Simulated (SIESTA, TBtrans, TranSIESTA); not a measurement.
# Green-function transport: 4 layers of Pd in Ag(100), on the host's in-plane sites (relaxed at zero bias, lead layers held), part 3 of 4

Which level of theory is enough for the transmission of 4 layers of Pd in Ag(100), on the host's in-plane sites (relaxed at zero bias, lead layers held)? The current runs along the third cell vector; the first and last atoms are layers of the leads.

SIESTA 5.4.2, TranSIESTA 5.4.2 and TBtrans 5.4.2; PBE, numerical atomic orbitals (DZP), PseudoDojo norm-conserving files converted to PSML; other levels are named step by step (the session's first sound run).

So far. Step 3 (The electrode): SIESTA lists orbital radii in bohr. The longest on the lead's atoms, 6.90 bohr, is 3.65 Å, so two such orbitals overlap up to 7.30 Å; the nearest atoms of layers two apart are 10.58 Å apart. The projectors of the pseudopotentials let the Hamiltonian reach a little farther than the overlap. Step 4 (Self-consistent junction, 0 V, case PBE, DZP): The open region is not held to a fixed charge; it ends 1.3e-4 electron under neutrality, which is small.

In doubt: a PseudoDojo file used here is known to give poor structures and forces (steps 5, 6, 7), which bears on pressures, cells, forces and phonons.

### 5. T(E) at 0 V, case PBE, DZP

This step: PBE, numerical atomic orbitals (DZP), PseudoDojo norm-conserving files converted to PSML; open system by non-equilibrium Green functions (TBtrans 5.4.2).

T(E) comes from the Green function of the saved Hamiltonian with both leads attached, energy by energy.

TBT.fdf reads:

```
TS.Voltage 0 eV
%block TBT.k
  18 0 0 0.0
  0 18 0 0.0
  0 0 1 0.0
%endblock TBT.k
%block TBT.Contour.line
  from -1.02 eV to 1.02 eV
  delta 0.04 eV
  method mid-rule
%endblock TBT.Contour.line
TBT.T.Bulk true
TBT.DOS.Gf true
TBT.T.Eig 0
TBT.Elecs.Eta 0.0001 eV
%include DEV.fdf
```

Run with:

```
$ OMP_NUM_THREADS=1 mpirun -n 4 tbtrans TBT.fdf > dzp.tbt0.out
```

The log of the run:

```text
[set-up: chosen lines alone; mixer, timer, moment and ruler lines and repeats of a warning are left out throughout]
                           *  WELCOME TO TBtrans  *
reinit: Reading from file TBT.fdf
reinit: System Label: DEV
tbt: Number of transport k-points = 164
tbt: Electronic temperature (reference)             =  300.0000 K
tbt: No applied bias
tbt:           >> Electrodes <<
tbt: >> Left
tbt:   Chemical shift                               =    0.000000 eV
tbt:   Electronic temperature                       =  300.000000 K
tbt:   Electrode self-energy imaginary Eta          =  0.1000E-03 eV
tbt: >> Right
tbt:   Chemical shift                               =    0.000000 eV
tbt:   Electronic temperature                       =  300.000000 K
tbt:   Electrode self-energy imaginary Eta          =  0.1000E-03 eV
ts:              >> TBtrans contour <<
 Left principal cell is perfect!
 Right principal cell is perfect!
Region (8): [A]-device
  [ 5 -- 12 ]
  [ 1 -- 4 ]
  [ 5 -- 8 ]
  [ 13 -- 16 ]
  [ 9 -- 12 ]
Region (3): [TRI] device region
tbt: [memory] sum of electrode and sparse: 5.954 MB
tbt: Estimated file size of DEV.TBT.nc: 9.805 MB
[...]
Currents (ensure entire Fermi function window):
Left -> Right, V [V] / I [A]:  0.00000     V /  0.00000     A
Left -> Right, V [V] / P [W]:  0.00000     V /  0.00000     W
```

Wall time 1.8 min (4 MPI ranks of Arm Neoverse V1, shared host); peak memory 0.23 GiB.

This step gave:

```yaml
transmission_at_the_fermi_level: 0.5185
open_channels_of_the_lead: 0.9041
conductance: 0.5572 G₀
conductance_per_area: 5.01e14 S/m²
```

One spin. Table of transmission by energy, zero at the Fermi level:

energy (eV), transmission and a bar from the least value:
```
   -1.000      0.411 
   -0.920      0.409 
   -0.880      0.425 #
   -0.800      0.430 ##
   -0.720      0.468 #####
   -0.640      0.487 #######
   -0.600      0.508 ########
   -0.520      0.598 ################
   -0.440      0.620 ##################
   -0.360      0.624 ##################
   -0.320      0.663 ######################
   -0.240      0.554 ############
   -0.160      0.527 ##########
   -0.120      0.584 ###############
   -0.040      0.573 ##############
    0.000      0.518 #########
    0.040      0.577 ##############
    0.120      0.611 #################
    0.160      0.591 ################
    0.240      0.659 #####################
    0.320      0.679 #######################
    0.360      0.688 ########################
    0.440      0.702 #########################
    0.520      0.713 ##########################
    0.600      0.721 ###########################
    0.640      0.720 ###########################
    0.720      0.713 ##########################
    0.800      0.713 ##########################
    0.880      0.723 ###########################
    0.920      0.730 ###########################
    1.000      0.761 ##############################
```

At the mean Fermi level; k in fractions of b1, b2. Transmission by k, the first 40 of 164 rows:

| k1 | k2 | weight | t |
| --- | --- | --- | --- |
| -0.4444 | 0 | 0.006173 | 0.5896 |
| -0.3889 | 0 | 0.006173 | 0.9995 |
| -0.3333 | 0 | 0.006173 | 0.9992 |
| -0.2778 | 0 | 0.006173 | 0.998 |
| -0.2222 | 0 | 0.006173 | 0.9964 |
| -0.1667 | 0 | 0.006173 | 0.9945 |
| -0.1111 | 0 | 0.006173 | 0.9966 |
| -0.05556 | 0 | 0.006173 | 0.9998 |
| 0 | 0 | 0.003086 | 0.9989 |
| 0.5 | 0 | 0.003086 | 8.03e-11 |
| -0.4444 | 0.05556 | 0.006173 | 0.007232 |
| -0.3889 | 0.05556 | 0.006173 | 0.8163 |
| -0.3333 | 0.05556 | 0.006173 | 0.9818 |
| -0.2778 | 0.05556 | 0.006173 | 0.5865 |
| -0.2222 | 0.05556 | 0.006173 | 0.07974 |
| -0.1667 | 0.05556 | 0.006173 | 0.5457 |
| -0.1111 | 0.05556 | 0.006173 | 0.01284 |
| -0.05556 | 0.05556 | 0.006173 | 0.9978 |
| 0 | 0.05556 | 0.006173 | 0.9998 |
| 0.05556 | 0.05556 | 0.006173 | 0.9978 |
| 0.1111 | 0.05556 | 0.006173 | 0.01285 |
| 0.1667 | 0.05556 | 0.006173 | 0.5457 |
| 0.2222 | 0.05556 | 0.006173 | 0.07974 |
| 0.2778 | 0.05556 | 0.006173 | 0.5865 |
| 0.3333 | 0.05556 | 0.006173 | 0.9818 |
| 0.3889 | 0.05556 | 0.006173 | 0.8163 |
| 0.4444 | 0.05556 | 0.006173 | 0.007232 |
| 0.5 | 0.05556 | 0.006173 | 7.42e-12 |
| -0.4444 | 0.1111 | 0.006173 | 0.03132 |
| -0.3889 | 0.1111 | 0.006173 | 0.6431 |
| -0.3333 | 0.1111 | 0.006173 | 0.9992 |
| -0.2778 | 0.1111 | 0.006173 | 0.9714 |
| -0.2222 | 0.1111 | 0.006173 | 0.794 |
| -0.1667 | 0.1111 | 0.006173 | 0.3177 |
| -0.1111 | 0.1111 | 0.006173 | 0.9977 |
| -0.05556 | 0.1111 | 0.006173 | 0.01284 |
| 0 | 0.1111 | 0.006173 | 0.9966 |
| 0.05556 | 0.1111 | 0.006173 | 0.01285 |
| 0.1111 | 0.1111 | 0.006173 | 0.9977 |
| 0.1667 | 0.1111 | 0.006173 | 0.3177 |

Mulliken DOS an atom, one spin over height of the atomic layer and energy from the Fermi level.

Ten even steps from '0' (0.08 states/eV) to '9' (1.64 states/eV), each cell a mean:
```
00000000
00000000
00000000
00000000
00000000
00000000
00000000
00000000
00000000
00122100
00488400
00599500
00244200
00244200
00244200
00566500
00433400
00433400
01688610
00544500
00422400
00522500
```
Columns: height of the atomic layer (Å) from 9.33 to 22.7 (not evenly spaced); rows upwards: energy from the Fermi level (eV) from -1 to 1.

One spin. Table of open channels of the lead by energy, zero at the Fermi level:

energy (eV), open channels of the lead and a bar from the least value:
```
   -1.000       0.79 
   -0.960       0.79 
   -0.880       0.79 
   -0.840       0.79 
   -0.800       0.79 
   -0.720       0.82 ####
   -0.680       0.82 ####
   -0.640       0.82 ####
   -0.560       0.84 #######
   -0.520       0.87 ###########
   -0.440       0.87 ###########
   -0.400       0.89 ##############
   -0.360       0.89 ##############
   -0.280       0.90 ################
   -0.240       0.90 ################
   -0.200       0.93 ###################
   -0.120       0.93 ###################
   -0.080       0.90 ################
   -0.040       0.90 ################
    0.000       0.90 ################
    0.040       0.90 ################
    0.080       0.93 ###################
    0.120       0.93 ###################
    0.200       0.93 ###################
    0.240       0.93 ###################
    0.280       0.95 #######################
    0.360       0.95 #######################
    0.400       0.93 ###################
    0.440       0.95 #######################
    0.520       0.95 #######################
    0.560       0.97 #########################
    0.640       0.99 ############################
    0.680       0.97 #########################
    0.720       0.97 #########################
    0.800       0.97 #########################
    0.840       0.97 #########################
    0.880       0.97 #########################
    0.960       0.98 ##########################
    1.000       1.00 ##############################
```

One spin; device region. The density of states, device by energy, zero at the Fermi level; read off at these points:

| energy (eV) | density of states, device (states/eV) |
| --- | --- |
| -1.000 | 3.90 |
| -0.920 | 2.86 |
| -0.880 | 2.62 |
| -0.800 | 3.56 |
| -0.720 | 3.56 |
| -0.680 | 9.23 |
| -0.640 | 3.42 |
| -0.600 | 3.10 |
| -0.520 | 2.88 |
| -0.440 | 2.97 |
| -0.400 | 6.69 |
| -0.360 | 2.44 |
| -0.320 | 3.97 |
| -0.240 | 3.38 |
| -0.160 | 2.94 |
| -0.120 | 2.64 |
| -0.040 | 2.85 |
| 0.000 | 13.8 |
| 0.040 | 3.20 |
| 0.120 | 1.29 |
| 0.160 | 2.39 |
| 0.240 | 1.13 |
| 0.320 | 1.02 |
| 0.360 | 0.987 |
| 0.440 | 0.934 |
| 0.520 | 0.915 |
| 0.600 | 0.922 |
| 0.640 | 0.959 |
| 0.720 | 0.895 |
| 0.800 | 0.839 |
| 0.880 | 0.869 |
| 0.920 | 0.879 |
| 1.000 | 1.00 |

The conductance is 0.557 G0. By hand: With G0 = 2e²/h = 77.48 µS, G = 0.557 × 77.48 µS = 43.2 µS, a resistance of 23.2 kΩ a cell. Per area that is a resistance of 0.00199 Ω µm², or 0.769 fΩ m² once the contact resistance of the lead's 0.9070 channels (thermal mean) is taken off.

### 6. The junction at zero bias, case periodic cell

This step: PBE, numerical atomic orbitals (DZP), PseudoDojo norm-conserving files converted to PSML; periodic run of the junction (SIESTA 5.4.2).

Changed here: periodic cell. A periodic run needs no contour and no self-energies in its cycle; at zero bias it agrees with the open one where the leads screen well.

DEV.fdf reads:

```
SystemLabel DEV
NumberOfAtoms 16
NumberOfSpecies 2
%block ChemicalSpeciesLabel
  1 47 Ag
  2 46 Pd
%endblock ChemicalSpeciesLabel
LatticeConstant 1.0 Ang
%block LatticeVectors
  2.934493 0.000000 0.000000
  0.000000 2.934493 0.000000
  0.000000 0.000000 32.002684
%endblock LatticeVectors
AtomicCoordinatesFormat Ang
%block AtomicCoordinatesAndAtomicSpecies
  0.000000 0.000000 1.037500 1
  1.467247 1.467247 3.112500 1
  0.000000 0.000000 5.187500 1
  1.467247 1.467247 7.262500 1
  -0.000001 -0.000001 9.333369 1
  1.467247 1.467246 11.371735 1
  0.000001 0.000001 13.266645 2
  1.467246 1.467246 15.092366 2
  0.000000 0.000000 16.910315 2
  1.467245 1.467245 18.736032 2
  -0.000088 -0.000088 20.631136 1
  1.467246 1.467246 22.669323 1
  0.000000 0.000000 24.740184 1
  1.467247 1.467247 26.815184 1
  0.000000 0.000000 28.890184 1
  1.467247 1.467247 30.965184 1
%endblock AtomicCoordinatesAndAtomicSpecies
XC.Functional GGA
XC.Authors PBE
PAO.BasisSize DZP
PAO.EnergyShift 0.01 Ry
PAO.SplitNorm 0.15
Mesh.Cutoff 300 Ry
ElectronicTemperature 300 K
Spin non-polarized
MaxSCFIterations 200
SCF.MustConverge true
SCF.DM.Tolerance 0.0001
SCF.H.Tolerance 0.001 eV
SCF.Mixer.Method Pulay
SCF.Mixer.Weight 0.05
SCF.Mixer.History 10
WriteMullikenPop 1
%block kgrid.MonkhorstPack
  10 0 0 0.0
  0 10 0 0.0
  0 0 2 0.0
%endblock kgrid.MonkhorstPack
%block TS.Elecs
  Left
  Right
%endblock TS.Elecs
%block TS.Elec.Left
  HS ELEC.TSHS
  DM-init bulk
  chemical-potential Left
  semi-inf-direction -A3
  electrode-position 1
  bulk true
  Eta 0.0001 eV
  Out-of-core true
  tbt.Out-of-core false
%endblock TS.Elec.Left
%block TS.Elec.Right
  HS ELEC.TSHS
  DM-init bulk
  chemical-potential Right
  semi-inf-direction +A3
  electrode-position end -1
  bulk true
  Eta 0.0001 eV
  Out-of-core true
  tbt.Out-of-core false
%endblock TS.Elec.Right
%block TS.ChemPots
  Left
  Right
%endblock TS.ChemPots
%block TS.ChemPot.Left
  mu V/2
  contour.eq
    begin
      C-Left
      T-Left
    end
%endblock TS.ChemPot.Left
%block TS.Contour.C-Left
  part circle
  from -110.0 eV + V/2 to -10 kT + V/2
  points 40
  method g-legendre
%endblock TS.Contour.C-Left
%block TS.Contour.T-Left
  part tail
  from prev to inf
  points 10
  method g-fermi
%endblock TS.Contour.T-Left
%block TS.ChemPot.Right
  mu -V/2
  contour.eq
    begin
      C-Right
      T-Right
    end
%endblock TS.ChemPot.Right
%block TS.Contour.C-Right
  part circle
  from -110.0 eV - V/2 to -10 kT - V/2
  points 40
  method g-legendre
%endblock TS.Contour.C-Right
%block TS.Contour.T-Right
  part tail
  from prev to inf
  points 10
  method g-fermi
%endblock TS.Contour.T-Right
TS.Elecs.Neglect.Principal true
TS.Contours.Eq.Pole 2.5 eV
%block TS.Contours.nEq
  neq
%endblock TS.Contours.nEq
%block TS.Contour.nEq.neq
  part line
  from -|V|/2 - 5 kT to |V|/2 + 5 kT
  delta 0.02 eV
  method mid-rule
%endblock TS.Contour.nEq.neq
Diag.ParallelOverK true
SaveElectrostaticPotential true
DM.UseSaveDM true
SolutionMethod diagon
TS.HS.Save true
```

Run with:

```
$ OMP_NUM_THREADS=1 mpirun -n 4 siesta DEV.fdf > periodic.scf0.out
```

The log of the run:

```text
[...]
initatomlists: Number of atoms, orbitals, and projectors:     16   304   288
siesta: k-grid: Number of k-points = 116
Attempting to read DM from file... Failed...
InitMesh: MESH = 32 x 32 x 360 = 368640
[...]
iscf     Eharris(eV)        E_KS(eV)     FreeEng(eV)     dDmax    Ef(eV) dHmax(eV)
[...]
scf:   27   -65349.059266   -65349.059262   -65349.091547  0.000040 -2.925737  0.002038
   scf:   28   -65349.059271   -65349.059267   -65349.091548  0.000051 -2.925632  0.002181
   scf:   29   -65349.059279   -65349.059273   -65349.091548  0.000050 -2.925690  0.001751
   scf:   30   -65349.059274   -65349.059273   -65349.091548  0.000044 -2.925745  0.000970
[...]
SCF Convergence by DM+H criterion
max |DM_out - DM_in|         :     0.0000439501
max |H_out - H_in|      (eV) :     0.0009696790
SCF cycle converged after 30 iterations
siesta:         Total =  -65349.059273
siesta:         Fermi =      -2.925745
Job completed
```

Elapsed: 2.1 min, on 4 MPI ranks; peak memory 1 GiB.

Counted from each run's Fermi level, the end layer's on-site energies lie 0.013 eV from those of the bulk electrode, a small step on average.

### 7. Transmission at zero bias, case periodic cell

This step: PBE, numerical atomic orbitals (DZP), PseudoDojo norm-conserving files converted to PSML; Hamiltonian of the periodic cell between leads' self-energies (TBtrans 5.4.2).

Changes to TBT.fdf since step 5:

```diff
@@ -1,2 +1,3 @@
 TS.Voltage 0 eV
+TBT.HS DEV.TSHS
 %block TBT.k
```

Run with:

```
$ OMP_NUM_THREADS=1 mpirun -n 4 tbtrans TBT.fdf > periodic.tbt0.out
```

The log of the run:

```text
[set-up: chosen lines alone; mixer, timer, moment and ruler lines and repeats of a warning are left out throughout]
                           *  WELCOME TO TBtrans  *
reinit: Reading from file TBT.fdf
reinit: System Label: DEV
tbt: Number of transport k-points = 164
tbt: Electronic temperature (reference)             =  300.0000 K
tbt: No applied bias
tbt:           >> Electrodes <<
tbt: >> Left
tbt:   Chemical shift                               =    0.000000 eV
tbt:   Electronic temperature                       =  300.000000 K
[...]
tbt:   Chemical shift                               =    0.000000 eV
tbt:   Electronic temperature                       =  300.000000 K
tbt:   Electrode self-energy imaginary Eta          =  0.1000E-03 eV
ts:              >> TBtrans contour <<
 Left principal cell is perfect!
 Right principal cell is perfect!
Region (8): [A]-device
  [ 5 -- 12 ]
  [ 1 -- 4 ]
  [ 5 -- 8 ]
  [ 13 -- 16 ]
  [ 9 -- 12 ]
Region (3): [TRI] device region
tbt: [memory] sum of electrode and sparse: 5.954 MB
tbt: Estimated file size of DEV.TBT.nc: 9.805 MB
[...]
Currents (ensure entire Fermi function window):
Left -> Right, V [V] / I [A]:  0.00000     V /  0.00000     A
Left -> Right, V [V] / P [W]:  0.00000     V /  0.00000     W
```

Run time: 1.8 min. Hardware: 4 MPI ranks; peak memory 0.23 GiB.

One spin. The transmission by energy, zero at the Fermi level:

| energy (eV) | transmission |
| --- | --- |
| -1.000 | 0.412 |
| -0.920 | 0.410 |
| -0.800 | 0.434 |
| -0.720 | 0.468 |
| -0.600 | 0.512 |
| -0.520 | 0.599 |
| -0.440 | 0.621 |
| -0.320 | 0.663 |
| -0.240 | 0.552 |
| -0.160 | 0.528 |
| -0.120 | 0.583 |
| -0.040 | 0.574 |
| 0.000 | 0.518 |
| 0.040 | 0.577 |
| 0.160 | 0.591 |
| 0.240 | 0.659 |
| 0.320 | 0.680 |
| 0.440 | 0.703 |
| 0.520 | 0.713 |
| 0.600 | 0.722 |
| 0.720 | 0.716 |
| 0.800 | 0.713 |
| 0.920 | 0.731 |
| 1.000 | 0.761 |

The conductance is 0.557 G0, within 0.5 % of that of the case PBE, DZP. Per area that is a resistance of 0.00199 Ω µm², or 0.769 fΩ m² once the contact resistance of the lead's 0.9070 channels (thermal mean) is taken off.

### 8. Self-consistent junction, 0 V, case functional LDA

This step: LDA, numerical atomic orbitals (DZP), PseudoDojo norm-conserving files converted to PSML; open system by non-equilibrium Green functions (TranSIESTA 5.4.2).

Changed here: functional LDA. The functional moves the levels of the channel against the Fermi level. The electrode was run again at this level first.

Changes to DEV.fdf since step 6:

```diff
@@ -32,4 +32,4 @@
 %endblock AtomicCoordinatesAndAtomicSpecies
-XC.Functional GGA
-XC.Authors PBE
+XC.Functional LDA
+XC.Authors PW92
 PAO.BasisSize DZP
@@ -42,4 +42,6 @@
 SCF.MustConverge true
-SCF.DM.Tolerance 0.0001
-SCF.H.Tolerance 0.001 eV
+SCF.DM.Tolerance 0.002
+SCF.H.Tolerance 0.03 eV
+TS.SCF.DM.Tolerance 0.0001
+TS.SCF.H.Tolerance 2.205e-04 Ry
 SCF.Mixer.Method Pulay
@@ -137,3 +139,5 @@
 DM.UseSaveDM true
-SolutionMethod diagon
-TS.HS.Save true
+SolutionMethod transiesta
+TS.Voltage 0 eV
+TS.SCF.dQ.Converge false
+TS.Contours.nEq.Eta 0.005 eV
```

Run with:

```
$ OMP_NUM_THREADS=1 mpirun -n 4 siesta DEV.fdf > lda.scf0.out
```

The log of the run:

```text
[...]
initatomlists: Number of atoms, orbitals, and projectors:     16   304   288
siesta: k-grid: Number of k-points = 116
ts: Voltage                                         =    0.0000 Volts
Attempting to read DM, EDM from TSDE file... Failed...
Attempting to read DM from file... Failed...
InitMesh: MESH = 32 x 32 x 360 = 368640
[...]
iscf     Eharris(eV)        E_KS(eV)     FreeEng(eV)     dDmax    Ef(eV) dHmax(eV)
[...]
ts-scf:   20   -76260.200976   -76260.219217   -76260.219217  0.000205 -3.203304  0.009061
[...]
ts-scf:   22   -76260.218856   -76260.221723   -76260.221723  0.000063 -3.203304  0.005457
ts-q:   147.610    75.613     0.388    75.613     0.388  0.247E-03
ts-scf:   23   -76260.229563   -76260.225650   -76260.225650  0.000049 -3.203304  0.002391
[...]
SCF Convergence by DM+H criterion
max |DM_out - DM_in|         :     0.0000494001
max |H_out - H_in|      (eV) :     0.0023913201
     Q(TS) - Q(dev)          :     0.0002474546
SCF cycle converged after 23 iterations
Total charge                  [Q]  :    300.00025
Excess charge                [dQ]  :  2.47455E-04
siesta:         Total =  -65279.827983
siesta:         Fermi =      -3.203304
Job completed
```

Elapsed: 5.2 min, on 4 MPI ranks; peak memory 1 GiB.

The open region is not held to a fixed charge; it ends 2.5e-4 electron over neutrality, which is small.

(Continued in part 4 of 4.)

[Logs are printed without paths, hosts, clocks, repeated set-up lines and the standing remarks that a program may print on its own settings, such as how far it seeks lower states.]

[Hosts, paths, dates, database ids (printed as entryN), source tags and the programs' standing remarks are cut or masked in the printed files.]

[The hand estimate by Mott's formula is printed only where it lies within 25 % of the full integral.]
